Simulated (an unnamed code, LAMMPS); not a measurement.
# Liquid 62P2O5-12Al2O3-27MgO (mol %) at 3300 K (141 atoms): cost and accuracy of settings, part 3 of 3

One fixed geometry of liquid 62P2O5-12Al2O3-27MgO (mol %) at 3300 K (141 atoms) is solved on a ladder of settings. A setting counts as converged where the r.m.s. difference of forces stays under 1 % of the r.m.s. force.

unnamed code; Kohn-Sham DFT, PBE, PAW (set soft_2), plane waves.

The cell: 32 P, 6 Al, 7 Mg and 96 O. The network of bonds at the start is that of the classical potential that made the cell. Only the Γ point is sampled in the main run, in a cell whose shortest periodic width is 12 Å.

So far. Step 11 (K-mesh 2×2×2): Forces differ from the reference by 8.3 meV/Å r.m.s., 0.28 % of their size, well within a tolerance of 1 %; the energy by -0.24 meV/atom and the gap by -0.043 eV. It took 24 min and 15 cycles; the reference's time can't be set against it, since the two runs asked for unlike analyses. Step 12 (Another setting: scf.algorithm = "density_mixing"): Forces differ from the reference by 0 meV/Å r.m.s., 0 % of their size.

## 15. Local order

These statistics describe the geometry on which the runs were made.

Density 2.48 g/cm³, 13.58 Å³ an atom.

g(r), total and by pair (bins of 0.2 Å):

| r (Å) | total | O-O | O-P | O-Mg | O-Al | P-P | P-Mg |
| --- | --- | --- | --- | --- | --- | --- | --- |
| 1.40 | 1.24 | 0.00 | 3.88 | 0.00 | 0.61 | 0.00 | 0.00 |
| 1.60 | 2.67 | 0.00 | 8.03 | 0.00 | 3.17 | 0.00 | 0.00 |
| 1.80 | 0.64 | 0.00 | 1.02 | 1.71 | 3.60 | 0.00 | 0.00 |
| 2.00 | 0.28 | 0.00 | 0.26 | 2.30 | 0.68 | 0.00 | 0.00 |
| 2.20 | 0.45 | 0.56 | 0.00 | 1.92 | 1.08 | 0.00 | 0.00 |
| 2.40 | 1.18 | 2.33 | 0.04 | 0.39 | 0.91 | 0.00 | 0.63 |
| 2.60 | 1.21 | 2.37 | 0.07 | 1.19 | 0.18 | 0.00 | 0.00 |
| 2.80 | 0.85 | 1.31 | 0.19 | 0.45 | 0.82 | 0.55 | 0.00 |
| 3.00 | 0.65 | 0.85 | 0.20 | 0.24 | 0.73 | 1.28 | 0.76 |
| 3.20 | 0.84 | 0.72 | 0.70 | 0.68 | 0.25 | 2.64 | 2.33 |
| 3.40 | 0.74 | 0.67 | 0.74 | 1.00 | 0.56 | 0.66 | 1.77 |
| 3.60 | 0.87 | 0.64 | 1.09 | 0.87 | 1.11 | 0.35 | 3.38 |
| 3.80 | 1.19 | 0.87 | 1.83 | 1.10 | 1.56 | 0.32 | 1.16 |
| 4.00 | 1.16 | 0.71 | 1.82 | 1.44 | 1.83 | 0.63 | 0.64 |
| 4.20 | 1.18 | 1.08 | 1.39 | 1.15 | 1.27 | 1.17 | 0.39 |
| 4.40 | 1.03 | 1.01 | 0.93 | 1.69 | 1.03 | 0.93 | 1.59 |
| 4.60 | 1.06 | 1.15 | 0.85 | 1.40 | 0.88 | 1.55 | 0.64 |
| 4.80 | 1.10 | 1.25 | 0.98 | 0.54 | 0.86 | 1.61 | 0.44 |
| 5.00 | 1.08 | 1.27 | 0.78 | 0.85 | 1.11 | 1.67 | 0.95 |
| 5.20 | 1.05 | 1.07 | 0.92 | 0.85 | 0.69 | 1.81 | 1.65 |
| 5.40 | 0.92 | 0.99 | 0.83 | 0.74 | 0.95 | 0.81 | 0.70 |
| 5.60 | 0.99 | 1.00 | 1.02 | 0.69 | 0.88 | 0.85 | 1.29 |
| 5.80 | 1.01 | 0.94 | 1.17 | 1.01 | 0.98 | 0.93 | 0.91 |
| 6.00 | 0.92 | 0.90 | 0.97 | 1.00 | 1.17 | 0.50 | 0.86 |

Bonds by pair of elements; cutoffs follow the first minimum of g(r), held within bounds set by covalent radii, and pairs that aren't listed don't count as bonded:

| pair A-B | cutoff (Å) | bonds | mean length (Å) | spread (Å) | shortest (Å) | B about A | A about B |
| --- | --- | --- | --- | --- | --- | --- | --- |
| O-P | 2.11 | 130 | 1.57 | 0.115 | 1.40 | 1.35 | 4.06 |
| O-Mg | 2.42 | 22 | 2.04 | 0.153 | 1.78 | 0.229 | 3.14 |
| O-Al | 2.19 | 20 | 1.78 | 0.197 | 1.47 | 0.208 | 3.33 |

The cutoffs for O-Mg and O-Al fall short of the minimum of g(r), so counts run low and odd coordinations can be artefacts.

How many atoms have how many bonded neighbours:

| element | mean | 1 | 2 | 3 | 4 | 5 |
| --- | --- | --- | --- | --- | --- | --- |
| Al | 3.33 | 0 | 0 | 4 | 2 | 0 |
| Mg | 3.14 | 0 | 2 | 2 | 3 | 0 |
| O | 1.79 | 22 | 72 | 2 | 0 | 0 |
| P | 4.06 | 0 | 0 | 0 | 30 | 2 |

Bond angles, per cent of each kind in bins of 5°:

| angle (°) | O-P-O | P-O-P | O-Mg-O | O-Al-O | Mg-O-P |
| --- | --- | --- | --- | --- | --- |
| 70–75 | 0.0 | 0.0 | 11.5 | 0.0 | 0.0 |
| 75–80 | 0.5 | 0.0 | 11.5 | 0.0 | 9.1 |
| 80–85 | 1.0 | 0.0 | 7.7 | 4.2 | 0.0 |
| 85–90 | 3.0 | 0.0 | 11.5 | 4.2 | 0.0 |
| 90–95 | 4.5 | 0.0 | 3.9 | 8.3 | 0.0 |
| 95–100 | 14.0 | 0.0 | 3.9 | 12.5 | 0.0 |
| 100–105 | 21.5 | 0.0 | 3.9 | 16.7 | 0.0 |
| 105–110 | 16.5 | 0.0 | 3.9 | 20.8 | 4.5 |
| 110–115 | 10.0 | 0.0 | 7.7 | 0.0 | 0.0 |
| 115–120 | 11.0 | 0.0 | 3.9 | 8.3 | 4.5 |
| 120–125 | 10.0 | 0.0 | 0.0 | 0.0 | 4.5 |
| 125–130 | 3.0 | 0.0 | 3.9 | 4.2 | 4.5 |
| 130–135 | 2.0 | 0.0 | 15.4 | 4.2 | 4.5 |
| 135–140 | 2.0 | 8.8 | 0.0 | 8.3 | 13.6 |
| 140–145 | 0.0 | 17.6 | 7.7 | 0.0 | 9.1 |
| 145–150 | 0.0 | 5.9 | 3.9 | 0.0 | 4.5 |
| 150–155 | 0.0 | 11.8 | 0.0 | 0.0 | 0.0 |
| 155–160 | 0.5 | 11.8 | 0.0 | 0.0 | 9.1 |
| 160–165 | 0.0 | 20.6 | 0.0 | 4.2 | 9.1 |
| 165–170 | 0.5 | 14.7 | 0.0 | 0.0 | 13.6 |
| 170–175 | 0.0 | 5.9 | 0.0 | 4.2 | 9.1 |
| 175–180 | 0.0 | 2.9 | 0.0 | 0.0 | 0.0 |

Bond angles (no mean is given where the spread exceeds 20°):

| angle | count | mean (°) | spread (°) |
| --- | --- | --- | --- |
| O-P-O | 200 | 109 | 12.6 |
| P-O-P | 34 | 156 | 11.2 |
| O-Mg-O | 26 | - | - |
| O-Al-O | 24 | - | - |
| Mg-O-P | 22 | - | - |

Oxygen atoms by the number of network formers (Si, P, Ge, B, Al, As, Ga) bound to them:

| network formers bound to O | O atoms | per cent |
| --- | --- | --- |
| 0 | 0 | 0 |
| 1 | 42 | 43.8 |
| 2 | 54 | 56.2 |

Network units: each former by its oxygen neighbours and how many of them bridge to another former:

| former | O neighbours | bridging O | atoms |
| --- | --- | --- | --- |
| P | 4 | 1 | 2 |
| P | 4 | 2 | 9 |
| P | 4 | 3 | 15 |
| P | 4 | 4 | 4 |
| P | 5 | 3 | 1 |
| P | 5 | 4 | 1 |
| Al | 3 | 3 | 4 |
| Al | 4 | 4 | 2 |

Bond length by coordination (bonds to H left out):

| element | coordination | atoms | mean bond length (Å) |
| --- | --- | --- | --- |
| Al | 3 | 4 | 1.75 |
| Al | 4 | 2 | 1.84 |
| Mg | 2 | 2 | 1.93 |
| Mg | 3 | 2 | 2.06 |
| Mg | 4 | 3 | 2.06 |
| O | 1 | 22 | 1.52 |
| O | 2 | 72 | 1.66 |
| O | 3 | 2 | 1.98 |
| P | 4 | 30 | 1.56 |
| P | 5 | 2 | 1.75 |

Rings of the network by King's shortest-path rule, up to 12 atoms, one path for each pair of neighbours; H, halogens, alkali and alkaline-earth atoms are left out, and the last column divides by all other atoms, bonded or not:

| ring size (atoms) | rings | per network atom |
| --- | --- | --- |
| 8 | 2 | 0.015 |
| 10 | 1 | 0.007 |
| 12 | 4 | 0.03 |

The O-P-O angle averages 109° with a spread of 13°. 56 % of the oxygens bridge two formers (P and Al) and 44 % are non-bridging. The commonest P unit has 4 oxygens, 3 of them shared with other formers (15 of 32 atoms). Rings of 12 atoms are the most common (57 % of those counted); sizes run from 8 to 12, where the search stops.

A closer look about P7, which bears the longest force: 13 atoms, nearest first, numbered in the order of the input, with positions taken from that point.

| atom | x | y | z | distance (Å) | bonds | Löwdin charge (e) | Fx | Fy | Fz (eV/Å) |
| --- | --- | --- | --- | --- | --- | --- | --- | --- | --- |
| P7 | 0.00 | 0.00 | 0.00 | 0.00 | 4 | 2.22 | 14.28 | -5.73 | 5.28 |
| O51 | -0.78 | -0.31 | -1.14 | 1.41 | 2 | -0.68 | -4.69 | 0.17 | -5.59 |
| O82 | 1.17 | 0.84 | -0.34 | 1.48 | 1 | -0.82 | 2.69 | 2.37 | -1.35 |
| O70 | -0.56 | 0.82 | 1.11 | 1.49 | 2 | -0.68 | -3.15 | 0.51 | 1.67 |
| O115 | 0.89 | -1.37 | 0.34 | 1.67 | 1 | -0.90 | -3.59 | 1.65 | 0.35 |
| O100 | -2.02 | -1.35 | 1.39 | 2.80 | 1 | -0.83 | 4.15 | 0.94 | 1.66 |
| P19 | -1.67 | -1.05 | -2.07 | 2.86 | 4 | 2.18 | -2.64 | -8.79 | -2.64 |
| P20 | -0.41 | 1.60 | 2.38 | 2.90 | 4 | 2.25 | -5.79 | 6.24 | 1.61 |
| O47 | -1.21 | 2.22 | -1.50 | 2.94 | 2 | -0.79 | 2.42 | 0.71 | -1.42 |
| Al35 | 2.97 | -0.10 | -1.18 | 3.20 | 4 | 1.36 | -2.46 | 13.24 | 4.09 |
| O56 | -2.95 | -1.44 | -0.92 | 3.41 | 2 | -0.73 | 1.91 | -0.32 | -5.01 |
| O98 | 2.20 | 0.61 | -2.68 | 3.53 | 2 | -0.82 | 2.52 | 0.36 | 2.96 |
| O78 | 1.05 | 1.81 | 2.86 | 3.54 | 2 | -0.68 | -1.21 | -0.87 | -0.18 |

The column of bonds counts only the pairs O-P within 2.11 Å, O-Mg within 2.42 Å, O-Al within 2.19 Å; other neighbours, such as metal atoms beside each other in a compound, aren't counted, and periodic images can show an atom twice.

## 16. Outcome

| Property | Result |
| --- | --- |
| free energy per atom | -676.2967 eV/atom |
| pressure | 4.183 GPa |
| r.m.s. force component | 2.997 eV/Å |
| gap (highest filled to lowest empty level) | 0.0845 eV |
| wall time of the 10 DFT runs | 68 min |

**Reading.** Tightening the reference moves its forces by 0.029 % with a cutoff of 600 eV, 0.28 % with the k-mesh 2×2×2 and 4.0e-4 % with the preset high at the same cutoff, within the tolerance. Of the other numerical variants, cutoff 350 eV (0.35 %) stays within 1 % of the reference. Scf.algorithm = "density_mixing" had no effect here: forces stay within 0.002 meV/Å and the energy within 0.002 meV/atom. Among the changes of functional, dispersion, potentials or spin set against this reference that can be judged, functional r2SCAN (500 eV) moves the forces most, by 276 meV/Å r.m.s. (9.2 %). Left aside here: spin polarised (0.027 meV/Å).

In the run with charge +1 (smearing 0.025 eV, spin polarised): the cell holds a total moment of 0.978 μB. In the reference run: occupations were fixed, yet the highest filled and lowest empty levels lie only 0.085 eV apart (at Γ alone), so the cell may have no gap and the filling was imposed. 56 % of the oxygens bridge two formers (P and Al) and 44 % are non-bridging.

What to keep in mind: The force components of 3.0 eV/Å r.m.s. come partly from thermal motion and partly from the difference between the classical potential and DFT. The pressure of 4.2 GPa is that of one thermal frame, in which the classical model's bond lengths enter as well as the volume, without the kinetic term. Charged cells carry a uniform neutralising background, with no correction for images.

Wall times in the study that this comes from, which may hold more runs than are used here (Mg7Al6P32O96, 141 atoms):

| program | run | level | charge | k-mesh | cutoff | hardware | runs | wall time |
| --- | --- | --- | --- | --- | --- | --- | --- | --- |
| unnamed code | SCF and DOS | PBE | 0 | 1×1×1 | 420 eV | 4 threads of Arm Neoverse N1, overloaded host | 1 | 6.1 min |
| unnamed code | SCF and DOS | PBE | 0 | 1×1×1 | 600 eV | 4 threads of Arm Neoverse N1, overloaded host | 1 | 9.1 min |
| unnamed code | SCF and DOS | r2SCAN | 0 | 1×1×1 | 500 eV | 4 threads of Arm Neoverse N1, overloaded host | 1 | 8.3 min |
| unnamed code | SCF and DOS | PBE, spin-polarised | +1 | 1×1×1 | 420 eV | 4 threads of Arm Neoverse N1, shared host | 1 | 8.2 min |
| unnamed code | SCF and DOS | PBE | 0 | 1×1×1 | 420 eV | 4 threads of Arm Neoverse N1, shared host | 2 | 2 to 2.4 min each |
| unnamed code | SCF and DOS | PBE, spin-polarised | 0 | 1×1×1 | 420 eV | 4 threads of Arm Neoverse N1, shared host | 1 | 2.6 min |
| unnamed code | SCF and DOS | PBE | 0 | 1×1×1 | 350 eV | 4 threads of Arm Neoverse N1, shared host | 1 | 98 s |
| unnamed code | SCF and DOS | r2SCAN | 0 | 1×1×1 | 500 eV | 4 threads of Arm Neoverse N1, shared host | 1 | 3.6 min |
| unnamed code | SCF and DOS | PBE | 0 | 2×2×2 | 420 eV | 4 threads of Arm Neoverse N1, shared host | 1 | 24 min |

[Hosts, paths, dates, database ids (printed as entryN), source tags and the programs' standing remarks are cut or masked in the printed files.]
